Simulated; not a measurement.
# Calculated records

**3-layer puckered SnSe (AB) in a perpendicular field**

The cell holds 12 atoms: 6 Sn and 6 Se. Its edges and angles: a = 4.311 Å, b = 4.232 Å, c = 32.414 Å, α = 90.0°, β = 90.0°, γ = 90.0°. Regions: layer 1: puckered SnSe, 4 atoms (2 Sn and 2 Se); layer 2: puckered SnSe, 4 atoms (2 Sn and 2 Se); layer 3: puckered SnSe, 4 atoms (2 Sn and 2 Se). Vacuum lies along c.

```xyz
12
Lattice="4.3112 0.0000 0.0000 0.0000 4.2316 0.0000 0.0000 0.0000 32.4141" Properties=species:S:1:pos:R:3
Sn    0.0890    0.0000    9.0000
Se    2.0446    2.1158    9.1821
Se    4.2048    0.0000   11.7126
Sn    2.2670    2.1158   11.9100
Sn    0.1276    2.1158   14.7250
Se    2.0450    0.0000   14.9614
Se    4.2006    2.1158   17.4527
Sn    2.2832    0.0000   17.6891
Sn    0.1114    0.0000   20.5041
Se    2.0492    2.1158   20.7015
Se    4.2002    0.0000   23.2320
Sn    2.2445    2.1158   23.4141
```

```yaml
method: plane-wave DFT, PBE-D3(BJ), built-in PAW (and 1 further level or step)
program: unnamed code
settings_of_one_run: cutoff 420 eV, 10×10×1 k-mesh, Fermi-Dirac occupations, smearing width 0.05 eV, 3 layers, stack 3-layer puckered SnSe (AB), PAW set soft 2
cost: 9 runs, 53 min in all on 4 threads of Arm Neoverse V1, shared host (the runs of this entry)
notes: The program’s warnings: xc potential rough in thin density. Semilocal functionals give gaps that are too small, and excitons are not included. Spin-orbit coupling is left out, which matters for the bands of elements this heavy.
gap_without_field: 0.649 eV
ionisation_energy_upper_face: 4.28 eV
electron_affinity_upper_face: 3.63 eV
equivalent_conductor_thickness_atoms_held: 16.4 Å
```

The induced dipole equals that of a perfect conductor 16.42 Å thick, while the outer atoms lie 14.41 Å apart; an out-of-plane ε follows only once a thickness t is chosen, by 1 − 1/ε = 16.42 Å / t. The gap goes from 0.65 eV to 0.62 eV at -0.25 V/Å.

[Logs are printed without paths, hosts, clocks, repeated set-up lines and the standing remarks that a program may print on its own settings, such as how far it seeks lower states.]

[Hosts, paths, dates, database ids (printed as entryN), source tags and the programs' standing remarks are cut or masked in the printed files.]

[Maps of the electrostatic potential energy from the program leave out the sawtooth potential of an applied field or a dipole correction, so their vacuum need not be flat; planar profiles and work functions include it.]
